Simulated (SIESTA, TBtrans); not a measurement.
# Transport through 9 atomic layers of GaAs(001), As-terminated, between Au(100) leads (relaxed at zero bias, lead layers held)

Which level of theory is enough for the transmission of 9 atomic layers of GaAs(001), As-terminated, between Au(100) leads (relaxed at zero bias, lead layers held)? The current runs along the third cell vector; the first and last atoms are layers of the leads.

Method: PBE, numerical atomic orbitals (DZP), PseudoDojo norm-conserving files converted to PSML; other levels are named step by step, in the first sound run; inputs show where later runs differ, in SIESTA 5.4.2 and TBtrans 5.4.2.

## Step 1: Set-up

The cell holds 35 atoms: 26 Au, 5 As and 4 Ga. Its edges and angles: a = 4.170 Å, b = 4.170 Å, c = 39.461 Å, α = 90.0°, β = 90.0°, γ = 90.0°. Regions: left electrode layer, 8 atoms (8 Au); scattering region, 19 atoms (10 Au, 5 As and 4 Ga); right electrode layer, 8 atoms (8 Au). The structure's axis is c.

## Step 2: Relaxation with the leads held

The cell was put together by a script, and a conductance hangs on how the channel binds, so the channel relaxes first, in a cell of fixed length. The input lists the atoms that are held; the electrode layers are among them, since they must match the electrode run.

The input, RELAX.fdf:

```
SystemLabel RELAX
NumberOfAtoms 35
NumberOfSpecies 3
%block ChemicalSpeciesLabel
  1 79 Au
  2 33 As
  3 31 Ga
%endblock ChemicalSpeciesLabel
LatticeConstant 1.0 Ang
%block LatticeVectors
  4.170000 0.000000 0.000000
  0.000000 4.170000 0.000000
  0.000000 0.000000 39.460954
%endblock LatticeVectors
AtomicCoordinatesFormat Ang
%block AtomicCoordinatesAndAtomicSpecies
  0.000000 0.000000 1.042500 1
  2.085000 2.085000 1.042500 1
  2.085000 0.000000 3.127500 1
  0.000000 2.085000 3.127500 1
  0.000000 0.000000 5.212500 1
  2.085000 2.085000 5.212500 1
  2.085000 0.000000 7.297500 1
  0.000000 2.085000 7.297500 1
  0.000000 0.000000 9.382500 1
  2.085000 2.085000 9.382500 1
  2.085000 0.000000 11.467500 1
  0.000000 2.085000 11.467500 1
  0.000000 0.000000 13.070521 2
  2.085000 0.000000 14.474885 3
  2.085000 2.085000 15.879249 2
  0.000000 2.085000 17.283613 3
  0.000000 0.000000 18.687977 2
  2.085000 0.000000 20.092341 3
  2.085000 2.085000 21.496705 2
  0.000000 2.085000 22.901069 3
  0.000000 0.000000 24.305434 2
  2.085000 0.000000 25.908454 1
  0.000000 2.085000 25.908454 1
  0.000000 0.000000 27.993454 1
  2.085000 2.085000 27.993454 1
  2.085000 0.000000 30.078454 1
  0.000000 2.085000 30.078454 1
  0.000000 0.000000 32.163454 1
  2.085000 2.085000 32.163454 1
  2.085000 0.000000 34.248454 1
  0.000000 2.085000 34.248454 1
  0.000000 0.000000 36.333454 1
  2.085000 2.085000 36.333454 1
  2.085000 0.000000 38.418454 1
  0.000000 2.085000 38.418454 1
%endblock AtomicCoordinatesAndAtomicSpecies
XC.Functional GGA
XC.Authors PBE
PAO.BasisSize DZP
PAO.EnergyShift 0.01 Ry
PAO.SplitNorm 0.15
Mesh.Cutoff 200 Ry
ElectronicTemperature 1200 K
Spin non-polarized
MaxSCFIterations 100
SCF.MustConverge false
SCF.DM.Tolerance 0.001
SCF.H.Tolerance 0.01 eV
SCF.Mixer.Method Pulay
SCF.Mixer.Weight 0.1
SCF.Mixer.History 8
WriteMullikenPop 1
%block kgrid.MonkhorstPack
  3 0 0 0.0
  0 3 0 0.0
  0 0 1 0.0
%endblock kgrid.MonkhorstPack
MD.TypeOfRun Broyden
MD.Steps 14
MD.MaxForceTol 0.1 eV/Ang
MD.MaxDispl 0.15 Ang
Geometry.Must.Converge false
WriteForces true
WriteMDXmol true
%block Geometry.Constraints
  atom [1 -- 8]
  atom [28 -- 35]
%endblock Geometry.Constraints
```

Run with:

```console
$ OMP_NUM_THREADS=1 mpirun -n 4 siesta RELAX.fdf > relax.out
```

What it wrote:

```text
[set-up: chosen lines alone; mixer, timer, moment and ruler lines and repeats of a warning are left out throughout]
                           *  WELCOME TO SIESTA  *
reinit: Reading from file RELAX.fdf
reinit: System Label: RELAX
Semicore shell(s) with  8 electrons included in the valence for Au
Semicore shell(s) with 10 electrons included in the valence for As
Semicore shell(s) with 10 electrons included in the valence for Ga
%block PAO.Basis                 # Define Basis set
# WARNING: This information might be incomplete!
Au                    5                    # Species label, number of l-shells
 n=5   0   1                         # n, l, Nzeta
   2.437
   1.000
 n=6   0   2                         # n, l, Nzeta
   6.130      4.444
   1.000      1.000
 n=5   1   1                         # n, l, Nzeta
   2.867
   1.000
 n=6   1   1                         # n, l, Nzeta
   6.130
   1.000
 n=5   2   2                         # n, l, Nzeta
   4.668      3.122
   1.000      1.000
As                    4                    # Species label, number of l-shells
 n=4   0   2                         # n, l, Nzeta
   4.878      3.442
   1.000      1.000
 n=4   1   2                         # n, l, Nzeta
   6.330      4.543
   1.000      1.000
 n=3   2   1                         # n, l, Nzeta
   2.547
   1.000
 n=4   2   1                         # n, l, Nzeta
   6.330
   1.000
Ga                    4                    # Species label, number of l-shells
 n=4   0   2                         # n, l, Nzeta
   5.761      4.135
   1.000      1.000
 n=4   1   2                         # n, l, Nzeta
   7.969      5.866
   1.000      1.000
 n=3   2   1                         # n, l, Nzeta
   3.094
   1.000
 n=4   2   1                         # n, l, Nzeta
   7.969
   1.000
%endblock PAO.Basis
siesta: System type = bulk
initatomlists: Number of atoms, orbitals, and projectors:     35   656   812
redata: Spin configuration                          = none
redata: Mesh Cutoff                                 =   200.0000 Ry
redata: Max. number of SCF Iter                     =      100
Total number of electrons:   621.000000
siesta: k-grid: Number of k-points = 5
  [ 1 -- 8 ]
  [ 28 -- 35 ]
                        Begin Broyden opt. move =      0
Attempting to read DM from file... Failed...
InitMesh: MESH = 36 x 36 x 360 = 466560
InitMesh: Mesh cutoff (required, used) =   200.000   205.985 Ry
[...]
iscf     Eharris(eV)        E_KS(eV)     FreeEng(eV)     dDmax    Ef(eV) dHmax(eV)
   scf:    1  -120879.481142  -125328.396755  -125329.316973  1.698748 -0.105463322.376053
   scf:    2   745570.825001   149370.273314   149369.995907 27.682857  1.100665**********
   scf:    3  -104930.815808  -125343.756724  -125344.593276 28.093100 -0.531377272.441212
   scf:    4  -127142.176697  -127462.506962  -127463.015701  4.472779 -1.136433 30.949833
   scf:    5  -127547.415227  -127523.995059  -127524.595413  0.459607 -1.272426 18.017689
   scf:    6  -127545.031543  -127546.565258  -127547.063339  0.511562 -1.588147 18.366275
   scf:    7  -127535.607204  -127548.422881  -127548.924742  0.245153 -1.749610 22.438815
   scf:    8  -127560.860286  -127560.521398  -127561.023649  0.175484 -1.849315  4.636587
   scf:    9  -127561.078000  -127561.410539  -127561.899164  0.132716 -2.040826  6.429252
   scf:   10  -127562.307359  -127561.946535  -127562.435310  0.034138 -2.040438  4.048299
   scf:   11  -127561.614315  -127562.162643  -127562.652639  0.046239 -2.084678  2.366517
   scf:   12  -127562.295815  -127562.297840  -127562.787409  0.032385 -2.093747  0.406160
[... 80 or more further cycles, with the geometry moves between them ...]
   scf:    1  -127540.139857  -127555.241509  -127555.730256  0.128203 -2.110192 18.904882
   scf:    2   287798.192930    10570.062018    10569.666942 25.299553 -0.000440**********
   scf:    3  -127550.123741  -127488.903951  -127489.297548 25.159368 -2.182316 58.884536
   scf:    4  -127564.391472  -127561.141699  -127561.617362  0.229117 -2.126298  7.324053
   scf:    5  -127562.803530  -127562.546177  -127563.027280  0.055520 -2.135294  3.055591
   scf:    6  -127562.713924  -127562.700683  -127563.183006  0.015615 -2.137883  0.986290
   scf:    7  -127562.727123  -127562.719704  -127563.202015  0.005559 -2.137544  0.369524
   scf:    8  -127562.725785  -127562.724032  -127563.205873  0.003680 -2.138543  0.162048
   scf:    9  -127562.724354  -127562.724256  -127563.206210  0.001348 -2.138629  0.104880
   scf:   10  -127562.724468  -127562.724542  -127563.206488  0.001217 -2.138720  0.036977
   scf:   11  -127562.724610  -127562.724609  -127563.206525  0.000384 -2.138705  0.023500
   scf:   12  -127562.724591  -127562.724606  -127563.206542  0.000222 -2.138678  0.006585
SCF Convergence by DM+H criterion
max |DM_out - DM_in|         :     0.0002217967
max |H_out - H_in|      (eV) :     0.0065846026
SCF cycle converged after 12 iterations
[...]
siesta: E_KS(eV) =          -127562.7246
[...]
Max    0.068054    constrained
[...]
outcoor: Relaxed atomic coordinates (Ang):
[...]
siesta: Final energy (eV):
siesta:  Band Struct. =  -19482.279230
siesta:       Kinetic =   47269.909585
siesta:       Hartree =  110837.624010
siesta:         Edftu =       0.000000
siesta:       Eso     =       0.000000
siesta:    Ext. field =       0.000000
siesta:         Exch. =  -22576.225491
siesta:         Corr. =   -1357.269308
siesta:     Bulk bias =       0.000000
siesta:   Exch.-corr. =  -23933.494799
siesta:  Ion-electron = -271555.090804
siesta:       Ion-ion =    9818.327401
siesta:       Ekinion =       0.000000
siesta: D3 dispersion =       0.000000
siesta:         Total = -127562.724606
siesta:         Fermi =      -2.138678
[...]
WARNING: BASIS_ENTHALPY and BASIS_HARRIS_ENTHALPY files are deprecated. They will be removed in future releases.
[...]
Job completed
Job completed
```

Run time: 5.7 min. Hardware: 4 MPI ranks of Arm Neoverse V1, shared host; peak memory 1.1 GiB.

The steps of the relaxation:

```csv
step,energy less that of the first step (eV)
1,0.0000
2,-0.0860
3,-0.2776
4,-0.3823
5,-0.3973
6,-0.4063
```

The atoms that moved most (Å):

```csv
atom,dx,dy,dz,length
Au23,0.000,0.000,0.250,0.250
Au11,0.000,0.000,-0.247,0.247
Au25,0.000,0.000,0.096,0.096
Ga20,0.000,0.000,-0.091,0.091
Ga14,0.000,0.000,0.090,0.090
As13,0.000,0.000,0.085,0.085
As21,0.000,0.000,-0.084,0.084
Au12,0.000,0.000,0.084,0.084
```

Final coordinates:

```xyz
35
Lattice="4.1700 0.0000 0.0000 0.0000 4.1700 0.0000 0.0000 0.0000 39.4610" Properties=species:S:1:pos:R:3 pbc="T T T"
Au    0.0000    0.0000    1.0425
Au    2.0850    2.0850    1.0425
Au    2.0850    0.0000    3.1275
Au    0.0000    2.0850    3.1275
Au    0.0000    0.0000    5.2125
Au    2.0850    2.0850    5.2125
Au    2.0850    0.0000    7.2975
Au    0.0000    2.0850    7.2975
Au    0.0000    0.0000    9.3194
Au    2.0850    2.0850    9.3037
Au    2.0850    0.0000   11.2208
Au    0.0000    2.0850   11.5517
As    0.0000    0.0000   13.1551
Ga    2.0850    0.0000   14.5654
As    2.0850    2.0850   15.9260
Ga    0.0000    2.0850   17.3136
As    0.0000    0.0000   18.6878
Ga    2.0850    0.0000   20.0619
As    2.0850    2.0850   21.4499
Ga    0.0000    2.0850   22.8102
As    0.0000    0.0000   24.2211
Au    2.0850    0.0000   25.8268
Au    0.0000    2.0850   26.1588
Au    0.0000    0.0000   28.0727
Au    2.0850    2.0850   28.0899
Au    2.0850    0.0000   30.1253
Au    0.0000    2.0850   30.1324
Au    0.0000    0.0000   32.1635
Au    2.0850    2.0850   32.1635
Au    2.0850    0.0000   34.2485
Au    0.0000    2.0850   34.2485
Au    0.0000    0.0000   36.3335
Au    2.0850    2.0850   36.3335
Au    2.0850    0.0000   38.4185
Au    0.0000    2.0850   38.4185
```

This step gave:

* free energy: -127563.2065 eV
* Fermi energy: -2.139 eV
* orbitals: 656
* largest force component on a free atom: 0.06805 eV/Å
* geometry steps: 7

The path lists 6 of the run's 7 geometries; the energy of the last one is missing from the table. From the first geometry to the last the energy changes by -0.418 eV.

## Step 3: The electrode

This step: PBE, numerical atomic orbitals (DZP), PseudoDojo norm-conserving files converted to PSML; periodic bulk run (SIESTA 5.4.2).

System of this step: principal layer of the lead. The cell holds 8 atoms: 8 Au. Cell: a = 4.170 Å, b = 4.170 Å, c = 8.340 Å, α = 90.0°, β = 90.0°, γ = 90.0°. The structure's axis is c.

The half-infinite leads enter through self-energies, which come from the Hamiltonian of one bulk principal layer. This run also gives the lead's Fermi level, to which the junction is matched.

The input, ELEC.fdf:

```
SystemLabel ELEC
NumberOfAtoms 8
NumberOfSpecies 3
%block ChemicalSpeciesLabel
  1 79 Au
  2 33 As
  3 31 Ga
%endblock ChemicalSpeciesLabel
LatticeConstant 1.0 Ang
%block LatticeVectors
  4.170000 0.000000 0.000000
  0.000000 4.170000 0.000000
  0.000000 0.000000 8.340000
%endblock LatticeVectors
AtomicCoordinatesFormat Ang
%block AtomicCoordinatesAndAtomicSpecies
  0.000000 0.000000 1.042500 1
  2.085000 2.085000 1.042500 1
  2.085000 0.000000 3.127500 1
  0.000000 2.085000 3.127500 1
  0.000000 0.000000 5.212500 1
  2.085000 2.085000 5.212500 1
  2.085000 0.000000 7.297500 1
  0.000000 2.085000 7.297500 1
%endblock AtomicCoordinatesAndAtomicSpecies
XC.Functional GGA
XC.Authors PBE
PAO.BasisSize DZP
PAO.EnergyShift 0.01 Ry
PAO.SplitNorm 0.15
Mesh.Cutoff 300 Ry
ElectronicTemperature 300 K
Spin non-polarized
MaxSCFIterations 200
SCF.MustConverge true
SCF.DM.Tolerance 0.0001
SCF.H.Tolerance 0.001 eV
SCF.Mixer.Method Pulay
SCF.Mixer.Weight 0.05
SCF.Mixer.History 10
WriteMullikenPop 1
%block kgrid.MonkhorstPack
  6 0 0 0.0
  0 6 0 0.0
  0 0 12 0.0
%endblock kgrid.MonkhorstPack
Diag.ParallelOverK true
TS.HS.Save true
TS.DE.Save true
```

Run with:

```console
$ OMP_NUM_THREADS=1 mpirun -n 4 siesta ELEC.fdf > periodic.lead.out
```

What it wrote:

```text
[set-up: chosen lines alone; mixer, timer, moment and ruler lines and repeats of a warning are left out throughout]
                           *  WELCOME TO SIESTA  *
reinit: Reading from file ELEC.fdf
reinit: System Label: ELEC
Semicore shell(s) with  8 electrons included in the valence for Au
Semicore shell(s) with 10 electrons included in the valence for As
Semicore shell(s) with 10 electrons included in the valence for Ga
%block PAO.Basis                 # Define Basis set
# WARNING: This information might be incomplete!
Au                    5                    # Species label, number of l-shells
 n=5   0   1                         # n, l, Nzeta
   2.437
   1.000
 n=6   0   2                         # n, l, Nzeta
   6.130      4.444
   1.000      1.000
 n=5   1   1                         # n, l, Nzeta
   2.867
   1.000
 n=6   1   1                         # n, l, Nzeta
   6.130
   1.000
 n=5   2   2                         # n, l, Nzeta
   4.668      3.122
   1.000      1.000
As                    4                    # Species label, number of l-shells
 n=4   0   2                         # n, l, Nzeta
   4.878      3.442
   1.000      1.000
 n=4   1   2                         # n, l, Nzeta
   6.330      4.543
   1.000      1.000
 n=3   2   1                         # n, l, Nzeta
   2.547
   1.000
 n=4   2   1                         # n, l, Nzeta
   6.330
   1.000
Ga                    4                    # Species label, number of l-shells
 n=4   0   2                         # n, l, Nzeta
   5.761      4.135
   1.000      1.000
 n=4   1   2                         # n, l, Nzeta
   7.969      5.866
   1.000      1.000
 n=3   2   1                         # n, l, Nzeta
   3.094
   1.000
 n=4   2   1                         # n, l, Nzeta
   7.969
   1.000
%endblock PAO.Basis
siesta: System type = bulk
initatomlists: Number of atoms, orbitals, and projectors:      8   152   200
redata: Spin configuration                          = none
redata: Mesh Cutoff                                 =   300.0000 Ry
redata: Max. number of SCF Iter                     =      200
Total number of electrons:   152.000000
siesta: k-grid: Number of k-points = 240
Attempting to read DM from file... Failed...
InitMesh: MESH = 48 x 48 x 90 = 207360
InitMesh: Mesh cutoff (required, used) =   300.000   321.851 Ry
[...]
iscf     Eharris(eV)        E_KS(eV)     FreeEng(eV)     dDmax    Ef(eV) dHmax(eV)
   scf:    1   -32185.910798   -32225.055074   -32225.065596  1.796731  0.693016 11.990292
   scf:    2   -32236.641173   -32230.953244   -32230.963551  0.103014  0.419524 10.613905
   scf:    3   -32260.927681   -32251.847213   -32251.854933  0.662901 -1.443272  0.136670
   scf:    4   -32251.781225   -32251.820534   -32251.828362  0.018868 -1.514937  0.263518
   scf:    5   -32251.868657   -32251.850413   -32251.858054  0.016492 -1.559256  0.049754
   scf:    6   -32251.846700   -32251.849534   -32251.857133  0.007368 -1.545263  0.079564
   scf:    7   -32251.851424   -32251.850924   -32251.858540  0.005021 -1.556453  0.006072
   scf:    8   -32251.850931   -32251.850928   -32251.858544  0.000086 -1.556121  0.004432
   scf:    9   -32251.850934   -32251.850932   -32251.858548  0.000234 -1.555548  0.000206
mix: Pulay -- inversion failed, > SVD [rank/size] 4 / 8
   scf:   10   -32251.850932   -32251.850932   -32251.858548  0.000015 -1.555529  0.000039
SCF Convergence by DM+H criterion
max |DM_out - DM_in|         :     0.0000152629
max |H_out - H_in|      (eV) :     0.0000392254
SCF cycle converged after 10 iterations
[...]
siesta: E_KS(eV) =           -32251.8509
[...]
Max    0.027534    constrained
[...]
siesta: Final energy (eV):
siesta:  Band Struct. =   -5007.517998
siesta:       Kinetic =    9241.663714
siesta:       Hartree =    5919.499755
siesta:         Edftu =       0.000000
siesta:       Eso     =       0.000000
siesta:    Ext. field =       0.000000
siesta:         Exch. =   -5336.336540
siesta:         Corr. =    -329.981033
siesta:     Bulk bias =       0.000000
siesta:   Exch.-corr. =   -5666.317573
siesta:  Ion-electron =  -22022.383013
siesta:       Ion-ion =  -19724.313815
siesta:       Ekinion =       0.000000
siesta: D3 dispersion =       0.000000
siesta:         Total =  -32251.850932
siesta:         Fermi =      -1.555529
[...]
WARNING: BASIS_ENTHALPY and BASIS_HARRIS_ENTHALPY files are deprecated. They will be removed in future releases.
[...]
Mulliken Atomic Populations:
Atom #   charge [q] valence [e]  Species
     1    -0.000000   19.000000  Au
     2    -0.000000   19.000000  Au
     3    -0.000000   19.000000  Au
     4    -0.000000   19.000000  Au
     5     0.000000   19.000000  Au
     6     0.000000   19.000000  Au
     7     0.000000   19.000000  Au
     8     0.000000   19.000000  Au
--------------------
 Total     0.000000
[...]
Job completed
Job completed
```

The job ended after 18 s (4 MPI ranks; peak memory 0.8 GiB).

Numbers from this step:

- free energy: -32251.8585 eV
- Fermi energy: -1.556 eV
- orbitals: 152
- largest coupling past the next principal layer: 0 eV

SIESTA lists orbital radii in bohr. The longest on the lead's atoms, 6.13 bohr, is 3.24 Å, so two such orbitals overlap up to 6.49 Å; the nearest atoms of layers two apart are 10.63 Å apart. The projectors of the pseudopotentials let the Hamiltonian reach a little farther than the overlap.

A principal layer may touch only the next one. The stored Hamiltonian has no element past the next layer.

(Continued in part 2 of 3.)

[Logs are printed without paths, hosts, clocks, repeated set-up lines and the standing remarks that a program may print on its own settings, such as how far it seeks lower states.]

[Hosts, paths, dates, database ids (printed as entryN), source tags and the programs' standing remarks are cut or masked in the printed files.]

[The hand estimate by Mott's formula is printed only where it lies within 25 % of the full integral.]
